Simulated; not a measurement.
```
Work function of Co(0001): what the settings cost and change
1.0
     2.51000    0.00000    0.00000
     1.25500    2.17372    0.00000
     0.00000    0.00000   30.21366
Co
7
Direct
  0.00000 0.00000 0.29788
  0.66667 0.66667 0.36525
  0.00000 0.00000 0.43263
  0.66667 0.66667 0.50000
  0.00000 0.00000 0.56737
  0.66667 0.66667 0.63475
  0.00000 0.00000 0.70212
# method: plane-wave DFT, PBE, built-in PAW (and 7 further levels or steps)
# program: unnamed code
# settings of one run: metal Co, face 0001, setting PBE, built-in PAW (420 eV), starting moments 1.7 1.7 1.7 1.7 1.7 1.7 1.7 μB
# cost: 10 runs, 58 min in all on 4 threads of Arm Neoverse N1, shared host (the runs of this entry)
# notes: The program’s warnings: xc potential rough in thin density. The ladder’s slabs use the tabulated experimental lattice constant (two decimals; a low-temperature value for the alkali metals).
# work function, PBE, built-in PAW (420 eV): 4.984 eV
# work function, LDA, built-in PAW (420 eV): 5.332 eV
# work function, RPBE, built-in PAW (420 eV): 4.817 eV
# work function, r2SCAN, built-in PAW (500 eV): 4.979 eV
# work function, PBE, all layers relaxed: 4.924 eV
```

[Logs are printed without paths, hosts, clocks, repeated set-up lines and the standing remarks that a program may print on its own settings, such as how far it seeks lower states.]

[Hosts, paths, dates, database ids (printed as entryN), source tags and the programs' standing remarks are cut or masked in the printed files.]

[Maps of the electrostatic potential energy from the program leave out the sawtooth potential of an applied field or a dipole correction, so their vacuum need not be flat; planar profiles and work functions include it.]
